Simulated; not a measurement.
# Y/SnS2/Y: the effect of an inserted layer, part 3 of 6

Aim: how does a layer inserted at one face change the conductance of Y/SnS2/Y? Both electrodes are Y hcp(0001); the barrier is SnS2 1T layers (two layers in the relaxed core). In the first transport cell, after relaxation, the nearest pair of electrode and barrier is Y–S at 2.57 Å, along the normal, at the lower face and Y–S at 2.57 Å, along the normal, at the upper one. Added layers are forced onto the same net, whatever their own spacing. All share a net of side 3.68 Å, which strains the lower electrode by +0.5 % and the barrier by +0.0 %, against typed lattice constants near PBE's. The first steps treat the bulk electrodes alone.

PBE+D3(BJ) DFT, plane waves, PAW files (the session's first sound run).

So far. Step 3 (Relaxing the interfaces, 14 atoms): The largest force component on a free atom ends at 0.0099 eV/Å. At one or more of this run's solves the program warned of density in the dipole ramp over its bound, where dipole, forces and levels can be off.

## 4. Transmission over a wide range of energy, inserted clean, atomic planes in the barrier 6

This step: PBE DFT, plane waves, PAW files; ballistic transmission by layer matching between semi-infinite leads.

System of this step: Y/SnS2/Y. The cell holds 28 atoms: 22 Y, 4 S and 2 Sn. Its edges and angles: a = 3.680 Å, b = 3.680 Å, c = 83.807 Å, α = 90.0°, β = 90.0°, γ = 120.0°. Regions: left electrode, 11 atoms (11 Y); barrier, 6 atoms (4 S and 2 Sn); right electrode, 11 atoms (11 Y). Vacuum lies along c.

The relaxed core is set between ideal electrode layers (this cell holds 6 atomic planes between the electrodes; where that differs from the relaxed slab, whole periods were copied in or cut out without a new relaxation), which the solver continues as semi-infinite leads. A wide energy window on a coarse mesh (12×12) shows where the Fermi level lies against the barrier's bands; the projected density of states shows how far the metals' states reach in.

input.yaml

```yaml
crystal:
  lattice:
    - [3.68, 0.0, 0.0]
    - [-1.84, 3.1869734859, 0.0]
    - [0.0, 0.0, 83.8067918871]
  atoms:
    - { symbol: "Y", position: [0.0, 0.0, 0.0835254499] }
    - { symbol: "Y", position: [0.33333333, 0.66666667, 0.1166727944] }
    - { symbol: "Y", position: [0.0, 0.0, 0.1498201389] }
    - { symbol: "Y", position: [0.33333333, 0.66666667, 0.1829674834] }
    - { symbol: "Y", position: [0.0, 0.0, 0.2161148279] }
    - { symbol: "Y", position: [0.33333333, 0.66666667, 0.2492621725] }
    - { symbol: "Y", position: [0.0, 0.0, 0.282409517] }
    - { symbol: "Y", position: [0.33333333, 0.66666667, 0.3155568615] }
    - { symbol: "Y", position: [0.0, 0.0, 0.348704206] }
    - { symbol: "Y", position: [0.33333333, 0.66666667, 0.3818515505] }
    - { symbol: "Y", position: [0.0, 0.0, 0.4153917222] }
    - { symbol: S, position: [0.0, 0.0, 0.4460522995] }
    - { symbol: Sn, position: [0.66666667, 0.33333333, 0.4658432412] }
    - { symbol: S, position: [0.33333333, 0.66666667, 0.4832811072] }
    - { symbol: S, position: [0.0, 0.0, 0.516671631] }
    - { symbol: Sn, position: [0.66666667, 0.33333333, 0.5341125635] }
    - { symbol: S, position: [0.33333333, 0.66666667, 0.5538588086] }
    - { symbol: "Y", position: [0.33333333, 0.66666667, 0.5845773805] }
    - { symbol: "Y", position: [0.66666667, 0.33333333, 0.6181484495] }
    - { symbol: "Y", position: [0.33333333, 0.66666667, 0.651295794] }
    - { symbol: "Y", position: [0.66666667, 0.33333333, 0.6844431385] }
    - { symbol: "Y", position: [0.33333333, 0.66666667, 0.717590483] }
    - { symbol: "Y", position: [0.66666667, 0.33333333, 0.7507378275] }
    - { symbol: "Y", position: [0.33333333, 0.66666667, 0.7838851721] }
    - { symbol: "Y", position: [0.66666667, 0.33333333, 0.8170325166] }
    - { symbol: "Y", position: [0.33333333, 0.66666667, 0.8501798611] }
    - { symbol: "Y", position: [0.66666667, 0.33333333, 0.8833272056] }
    - { symbol: "Y", position: [0.33333333, 0.66666667, 0.9164745501] }
kpoints:
  mp_grid: { grid: [8, 8, 1] }
scf:
  occupations: { method: fermi_dirac, width: 0.1 }
  max_iter: 150
hamiltonian:
  xc: pbe
output:
  transmission:
    kmesh: [12, 12]
    e_range: [-3, 3]
    de: 0.1
    leads: [[4, 6], [22, 24]]
  dos: { projected: true, e_range: [-6, 5], de: 0.05 }
  write_potential: true
  write_density: true
  volumetric_format: npy
```

Run with:

```sh
dft run input.yaml --threads 4 --pin off --max-ram 10240MiB --backend cpu --events-out ev --progress --plain --runs-dir out
```

Numbers of over 12 decimals in the logs are rounded to 6 here.

Output:

```text
[...]
Crystal: 28 atoms, lattice volume = 982.891 Å³
Basis set: ecut = 420 eV, 19217 PW (Γ)
Bands: 177, of which v1, the nominal top of the filled ones, is band 147 counted from 1 (146 counted from 0)
Symmetry: 6 space group operations
[...]
k-points: 10 of 64 (time reversal used)
[...]
SCF iter   1: F=—  HF=-100330.727380 eV  |F-HF|=—  |Δ(HF+E_count)|=         —  Δρ=9.14e-3  dr2=4.18e2  ethr=1.77e-3  ⟨swp⟩=10.2  Hψ=7610  notcnv=0
[...]
SCF iter  10: F=-100329.582408 eV  HF=-100329.582408 eV  |F-HF|=5.07e-8  |Δ(HF+E_count)|=   1.83e-8  Δρ=9.83e-7  dr2=6.56e-8  ethr=3.40e-11  ⟨swp⟩=15.2  Hψ=5844  notcnv=0
SCF 1 converged in 10 iterations: F = -100329.582408 eV  dr2 = 6.56e-8
[...]
transmission: 156 of 1558 steps passed
transmission: 312 of 1558 steps passed
[...]
transmission: 1558 of 1558 steps passed
WARN: The output density's exchange-correlation potential varies sharply where the density is thin. Do not read a vacuum level from v_tot or v_xc, or from such a field of the output density. On a cell that repeats whose density bears no net charge and no dipole along the vacuum's axis use v_es (v_loc + v_h of the components); under efield.dipole_correction with no amplitude use v_es + v_field, which holds any externa [...]
SCF converged after 10 iterations
Free energy (F): -100329.582408 eV
[...]
Internal energy: -100328.123191 eV  (E = F + TS)
E sigma→0 (E₀):  -100328.852799 eV
Entropy (-TS):   -1.459217 eV (-52.115 meV/atom)
Fermi energy:    7.579260 eV
[...]
--- Band table (eV; the first three rows and the last of 10) ---
  k-point 0: bands = [... 143 lower, 8.5633, 8.5705, 8.5997, 8.6032, 8.6825, 8.7010, 8.7085, 8.8439, ... 26 higher]
  k-point 1: bands = [... 143 lower, 8.1881, 8.2797, 8.2828, 8.3082, 8.3412, 8.4571, 8.5489, 8.5768, ... 26 higher]
  k-point 2: bands = [... 143 lower, 7.6010, 7.6642, 7.6963, 7.8159, 7.8656, 7.9201, 7.9226, 7.9515, ... 26 higher]
  k-point 9: bands = [... 143 lower, 7.1333, 7.2584, 7.2705, 7.3077, 7.3124, 7.3809, 7.4612, 7.4636, ... 26 higher]
--- Transmission ---
  basis      : 109 plane waves across, 82 finite elements along
  points     : 19, standing for a mesh of 12 x 12
  energies   : 61 from -3.000000 to 3.000000 eV about the Fermi level, 0.100000 eV apart; the leads are filled to 0.000000 eV, and channels, transmission and decay are at 0.000000 eV
  crystal 0  : Y2, at the sites [4, 6], period 5.5559 Å, over 27.78 Å; its Hamiltonian steps by up to 76.4 meV: too much for a lead, lay more layers or, if its atoms are ordered, name the step of that order
    offset         : up to 0.0000 Å between an atom of the period and one for which it stands
    channels       : 1.541667e0 a spin
    conductance    : none, the energies end too early or step too widely for 300 K: set another output.transmission.e_range or a lower de, or, where they end at an eighth of basis.ecutwfc, a higher one
    slowest decay  : 0.1571 /Å at (0.1667, 0.0000)
[...]
channels       : 1.541667e0 a spin
[...]
slowest decay  : 0.1572 /Å at (0.1667, 0.0000)
  junction   : crystal 0 to crystal 1, 20.20 to 59.45 Å
    transmission   : 2.666737e-1 a spin
[...]
```

It took 3.5 min on 4 threads of Arm Neoverse V2, shared host; peak memory 4.1 GiB; 11 min of CPU time.

Reading the cycles: dr2 is the Hartree energy of the density residual (eV), the measure of convergence; HF is the Harris–Foulkes estimate of the energy, which meets the free energy F at convergence.

Numbers from this step:

```
free energy                                         : -100329.5824 eV
Fermi energy                                        : 7.579 eV
level to which the leads are filled                 : 0 eV from the Fermi level
transmission at the Fermi level (a spin, zone mean) : 0.2667
channels of the lower lead                          : 1.542
channels of the upper lead                          : 1.542
potential step in the lower lead                    : 76.4 meV
potential step in the upper lead                    : 15.2 meV
```

One spin. The transmission, zone mean by energy, zero at the Fermi level:

```csv
energy (eV),"transmission, zone mean"
-3.00,0.147
-2.80,0.106
-2.60,0.135
-2.40,0.171
-2.20,0.191
-2.10,0.236
-2.00,0.147
-1.90,0.186
-1.80,0.0934
-1.60,0.00275
-1.30,0.00265
-1.10,0.00322
-0.90,6.0e-4
-0.70,0.00274
-0.50,0.124
-0.30,0.223
-0.10,0.236
0.00,0.267
0.10,0.232
0.30,0.0972
0.50,0.0416
0.70,0.0233
0.90,0.0310
1.10,0.0359
1.30,0.0409
1.50,0.103
1.60,0.0186
1.80,0.0525
1.90,0.133
2.00,0.0369
2.20,0.00877
2.40,0.00576
2.60,0.00553
2.80,0.0393
3.00,0.0334
```

One spin. Table of open channels, zone mean by energy, zero at the Fermi level:

```csv
energy (eV),lower lead,upper lead
-3.00,0.382,0.382
-2.80,0.382,0.382
-2.60,0.424,0.424
-2.40,0.424,0.424
-2.20,0.590,0.590
-2.00,0.632,0.632
-1.80,0.674,0.674
-1.60,0.812,0.812
-1.30,0.771,0.771
-1.10,0.833,0.833
-0.90,0.583,0.583
-0.70,0.521,0.521
-0.50,0.646,0.646
-0.30,1.02,1.02
-0.10,1.38,1.29
0.00,1.54,1.54
0.10,1.67,1.67
0.30,0.542,0.542
0.50,0.611,0.611
0.70,0.528,0.528
0.90,0.75,0.75
1.10,0.708,0.708
1.30,1.38,1.38
1.60,1.28,1.28
1.80,1.15,1.06
2.00,1.10,1.10
2.20,1.06,1.06
2.40,1.10,1.10
2.60,1.03,1.03
2.80,1.09,1.09
3.00,1.01,1.01
```

Transmission over k1 and k2. At 0.0000 eV from the Fermi level.

Ten even steps from '_' (0.000) to '@' (0.877):
```
..==@@====@@==..________
**@@%%--__--%%@@**______
__==--::____::--==______
**==______________==**__
..@@--____________--@@..
__==%%::__________::%%==
....@@--____________--@@
**__**==______________==
________==--::____::--==
**______**@@%%--__--%%@@
..________..==@@====@@==
__..**__**..__..**__**..
```
Columns: k1 (b1) from -0.5 to 0.417; rows upwards: k2 (b2) from -0.5 to 0.417.

Open channels of the lower lead over k1 and k2. At 0.0000 eV from the Fermi level.

Ten even steps from '_' (0.00) to '@' (2.00):
```
@@@@@@@@@@@@@@@@@@@@@@@@
@@@@++++++++++@@@@@@__@@
@@@@++@@@@@@@@++@@@@@@@@
@@@@++@@______@@++@@@@@@
@@@@++@@________@@++@@@@
@@@@++@@__________@@++@@
@@@@@@++@@________@@++@@
@@@@@@@@++@@______@@++@@
@@@@@@@@@@++@@@@@@@@++@@
@@@@__@@@@@@++++++++++@@
@@@@@@@@@@@@@@@@@@@@@@@@
@@@@@@@@@@@@@@@@@@@@@@@@
```
Columns: k1 (b1) from -0.5 to 0.417; rows upwards: k2 (b2) from -0.5 to 0.417.

Projected DOS an atom over height of the atomic layer and energy from the Fermi level. Layers: Y Y Y Y Y Y Y Y Y Y Y S Sn S S Sn S Y Y Y Y Y Y Y Y Y Y Y; projections on atoms miss part of the total, and the computed bands can run out at the top of the range; a column is the mean of 2 neighbouring layers, the last of those left over.

Ten even steps from '0' (0.00 states/eV) to '9' (2.18 states/eV), each cell a mean:
```
97777411477779
98788422487789
76665311256667
35555200255553
56556300365555
54444200144445
44444211244444
34443322334443
22222333322222
11111555511111
11111222211111
00001333310000
00000222200000
01010222201010
00000222200000
00000333300000
00000233200000
00000111100000
00000111100000
00000122100000
00000122100000
00000000000000
```
Columns: height of the atomic layer (Å) from 8.39 to 75.4 (not evenly spaced); rows upwards: energy from the Fermi level (eV) from -6 to 0.35.

At the Fermi level the transmission is 0.27, as a zone mean for one spin on this coarse mesh. At the Fermi level the layers of this cell's barrier hold from 0.26 to 0.42 states an eV and atom: none is empty there, through tails of the electrodes' states or through bands of its own. In the worse lead the potential repeats within 76 meV, which the program flags as too much for a lead, so G carries that doubt.

## 5. Conductance, inserted clean, atomic planes in the barrier 6

The conductance needs T(E) within ten thermal energies of the Fermi level, on steps under 1.5 kT, and a finer mesh (30×30), since the current can rest on few wavevectors.

Edit input.yaml of step 4 so:

```diff
@@ -43,9 +43,5 @@
   transmission:
-    kmesh: [12, 12]
-    e_range: [-3, 3]
-    de: 0.1
+    kmesh: [30, 30]
+    e_range: [-0.26, 0.27]
+    de: 0.0375
     leads: [[4, 6], [22, 24]]
-  dos: { projected: true, e_range: [-6, 5], de: 0.05 }
-  write_potential: true
-  write_density: true
-  volumetric_format: npy
```

Output:

```text
[...]
Crystal: 28 atoms, lattice volume = 982.891 Å³
Basis set: ecut = 420 eV, 19217 PW (Γ)
Bands: 177, of which v1, the nominal top of the filled ones, is band 147 counted from 1 (146 counted from 0)
Symmetry: 6 space group operations
[...]
k-points: 10 of 64 (time reversal used)
[...]
SCF iter   1: F=—  HF=-100330.727380 eV  |F-HF|=—  |Δ(HF+E_count)|=         —  Δρ=9.14e-3  dr2=4.18e2  ethr=1.77e-3  ⟨swp⟩=10.2  Hψ=7610  notcnv=0
[...]
SCF iter  10: F=-100329.582408 eV  HF=-100329.582408 eV  |F-HF|=5.07e-8  |Δ(HF+E_count)|=   1.83e-8  Δρ=9.83e-7  dr2=6.56e-8  ethr=3.40e-11  ⟨swp⟩=15.2  Hψ=5844  notcnv=0
SCF 1 converged in 10 iterations: F = -100329.582408 eV  dr2 = 6.56e-8
[...]
transmission: 702 of 6916 steps passed
transmission: 1386 of 6916 steps passed
[...]
transmission: 6916 of 6916 steps passed
SCF converged after 10 iterations
Free energy (F): -100329.582408 eV
[...]
Internal energy: -100328.123191 eV  (E = F + TS)
E sigma→0 (E₀):  -100328.852799 eV
Entropy (-TS):   -1.459217 eV (-52.115 meV/atom)
Fermi energy:    7.579260 eV
[...]
--- Band table (eV; the first three rows and the last of 10) ---
  k-point 0: bands = [... 143 lower, 8.5633, 8.5705, 8.5997, 8.6032, 8.6825, 8.7010, 8.7085, 8.8439, ... 26 higher]
  k-point 1: bands = [... 143 lower, 8.1881, 8.2797, 8.2828, 8.3082, 8.3412, 8.4571, 8.5489, 8.5768, ... 26 higher]
  k-point 2: bands = [... 143 lower, 7.6010, 7.6642, 7.6963, 7.8159, 7.8656, 7.9201, 7.9226, 7.9515, ... 26 higher]
  k-point 9: bands = [... 143 lower, 7.1333, 7.2584, 7.2705, 7.3077, 7.3124, 7.3809, 7.4612, 7.4636, ... 26 higher]
--- Transmission ---
  basis      : 109 plane waves across, 76 finite elements along
  points     : 91, standing for a mesh of 30 x 30
  filling    : by the input's occupations and mesh, since the crystals that have channels conduct as metals do. If one of these is a semiconductor, that mesh has misplaced its level
[...]
filled         : 4.6 meV under the level at which it is neutral
    channels       : 1.513333e0 a spin
    conductance    : 9.8781e14 S/m² at 300 K; may be off by some 0.0 % by where its bands' edges are placed, 2.4 % from the k-mesh, 0.2 % from the distance to neutral
    slowest decay  : 0.0431 /Å at (0.1667, 0.0667)
[...]
filled         : 5.1 meV under the level at which it is neutral
    channels       : 1.513333e0 a spin
[...]
slowest decay  : 0.0436 /Å at (0.1667, 0.0667)
  junction   : crystal 0 to crystal 1, 20.20 to 59.45 Å
    transmission   : 2.971075e-1 a spin
    conductance    : 1.9423e14 S/m² at 300 K (2.0378e14 on every other point, 1.9436e14 on every other energy)
    error estimate : 0.1 % from the energy spacing and 0.2 % from band edges of the leads and from resonances (wavevectors taken as independent; lower de), 5.4 % from the k-mesh, 56.1 % from the steps of its leads' Hamiltonians or their offsets (lay more layers), 0.2 % from the distance to neutral
    resistance     : 4.1361e-3 Ω µm² beyond half of each lead's own
```

It took 9.3 min on 4 threads; peak memory 3.8 GiB; 22 min of CPU time.

This step gave:

| Property | Result |
| --- | --- |
| transmission at the Fermi level (a spin, zone mean) | 0.2971 |
| channels of the lower lead | 1.513 |
| channels of the upper lead | 1.513 |
| ballistic conductance of the lower lead | 9.88e14 S/m² |
| ballistic conductance of the upper lead | 9.87e14 S/m² |
| junction conductance | 1.94e14 S/m² |
| error estimates by source, in the log's order | 0.1, 0.2, 5.4, 56.1, 0.2 % |
| resistance-area product beyond the leads | 0.004136 Ω um² |

One spin. The transmission, zone mean by energy, zero at the Fermi level:

```csv
energy (eV),"transmission, zone mean"
-0.260,0.202
-0.223,0.224
-0.185,0.242
-0.147,0.258
-0.110,0.285
-0.072,0.298
-0.035,0.303
0.003,0.297
0.040,0.290
0.077,0.286
0.115,0.241
0.152,0.193
0.190,0.164
0.228,0.145
0.265,0.111
```

One spin. Open channels, zone mean against energy, zero at the Fermi level:

```
energy (eV)  lower lead  upper lead
     -0.260        1.11        1.11
     -0.223        1.23        1.23
     -0.185        1.28        1.26
     -0.147        1.29        1.29
     -0.110        1.35        1.35
     -0.072        1.43        1.43
     -0.035        1.45        1.45
      0.003        1.51        1.51
      0.040         1.5         1.5
      0.077        1.55        1.55
      0.115        1.57        1.57
      0.152        1.57        1.56
      0.190        1.49        1.51
      0.228        1.29        1.32
      0.265       0.827       0.827
```

Transmission over k1 and k2. At 0.0025 eV from the Fermi level.

Ten even steps from '_' (0.000) to '@' (0.923), each cell a mean:
```
__....--++##@@@@++@@@@##++==::....________##::__..**________
..::--++##@@@@**==--==##@@%%**==--::..____::..____..::..____
..==**%%@@@@@@**..____::**@@@@%%##**==..__::..________..::__
**%%@@@@@@%%@@##..______..++@@%%@@@@@@%%##%%::__________..**
--@@%%####%%%%**::________..==##%%######%%%%..______________
::****::..::::::______________..::::....::**++::::::......::
**@@##..____________________________________==@@%%##......++
::%%%%==..__________________________________..**@@**________
..==%%@@**::________________________________..**@@@@==..____
..::++@@@@%%==..____________________________::##@@@@##--..__
__..--##@@%%@@==____________________________..**@@%%%%**::..
____..==%%@@@@##::____________________________..**@@@@%%++::
..____::++@@@@**..______________________________..==##@@%%--
..______..##@@**..__________________________________::**@@**
**--..__..**@@%%--____________________________________..##@@
--==::..::======++==..__......________________..........**##
::______________..@@##++****##++::__________..++##****++##@@
**==..__________::%%%%%%@@@@@@@@%%==________..##@@@@@@@@@@%%
::--::..________..==::--++##%%%%@@%%==..____..**@@@@@@%%##++
..____....______....____..::==**##@@@@**--::::**@@@@%%**==::
..______..++..__::++______......--++**%%%%%%**%%@@%%++--::..
____......****__..##==__....____....::::**%%::--%%**::....__
```
Columns: k1 (b1) from -0.5 to 0.467; rows upwards: k2 (b2) from -0.5 to 0.467.

G = 1.9e14 S/m² (1/G = 0.00515 Ω µm²). The largest error estimate is 56 %, from the leads' potential steps. In the worse lead the potential repeats within 76 meV, which the program flags as too much for a lead, so G carries that doubt. By hand, Landauer's formula with T at one energy: G = (e²/h) ΣT / A = 3.874e-5 S × 0.594 / 11.73 Å² = 2.0e14 S/m², with T summed over both spins. The printed value averages T over the Fermi window and is 0.99 times this.

(Part 3 of 6 ends here.)

[Logs are printed without paths, hosts, clocks, repeated set-up lines and the standing remarks that a program may print on its own settings, such as how far it seeks lower states.]

[Hosts, paths, dates, database ids (printed as entryN), source tags and the programs' standing remarks are cut or masked in the printed files.]
